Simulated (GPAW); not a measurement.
Entries from a set of simulations; values are calculated unless marked as measured.

```cif
data_as
_symmetry_space_group_name_H-M 'P 1'
_symmetry_Int_Tables_number 1
_cell_length_a 4.7514
_cell_length_b 3.6870
_cell_length_c 20.4037
_cell_angle_alpha 90.000
_cell_angle_beta 90.000
_cell_angle_gamma 90.000
_cell_volume 357.44
loop_
_atom_site_label
_atom_site_type_symbol
_atom_site_fract_x
_atom_site_fract_y
_atom_site_fract_z
_atom_site_occupancy
As1 As 0.07074 0.00000 0.44110 1
As2 As 0.42909 0.50000 0.44110 1
As3 As 0.92926 0.00000 0.55890 1
As4 As 0.57091 0.50000 0.55890 1
_calc_subject 'Screening of a field by black arsenene monolayer'
_calc_method 'GPAW, PAW setups; slab in vacuum (and 2 further levels or steps)'
_calc_program 'GPAW 26.7.0'
_calc_settings_of_one_run 'mode pw, cutoff 400 eV, PBE, k mesh (6, 8), fermi-dirac smearing, smearing width 0.05 eV, nbands 160, dipole on, probe 6.8 Å, vac 9 Å'
_calc_cost '10 runs, 15 min in all on 1 thread of Arm Neoverse V2, shared host (the runs of this entry)'
_calc_notes 'The layer’s cell and atoms come from the relaxation; spin-orbit coupling and temperature are left out.'
_calc_work_function_both_faces_fermi_level_placed_in_the_gap_by_the_smearing '4.24 eV'
_calc_ionisation_energy_from_the_upper_face_highest_filled_level_on_the_mesh '4.68 eV'
_calc_electron_affinity_from_the_upper_face_lowest_empty_kohn_sham_level_on_the_mesh '3.83 eV'
_calc_dipole_along_the_normal '-2.9e-4 e Å'
_calc_induced_dipole_per_field '0.485 e Å per V/Å'
_calc_out_of_plane_polarisability_per_area_alpha_eps_0_a '5.01 Å'
```

[Logs are printed without paths, hosts, clocks, repeated set-up lines and the standing remarks that a program may print on its own settings, such as how far it seeks lower states.]

[Hosts, paths, dates, database ids (printed as entryN), source tags and the programs' standing remarks are cut or masked in the printed files.]
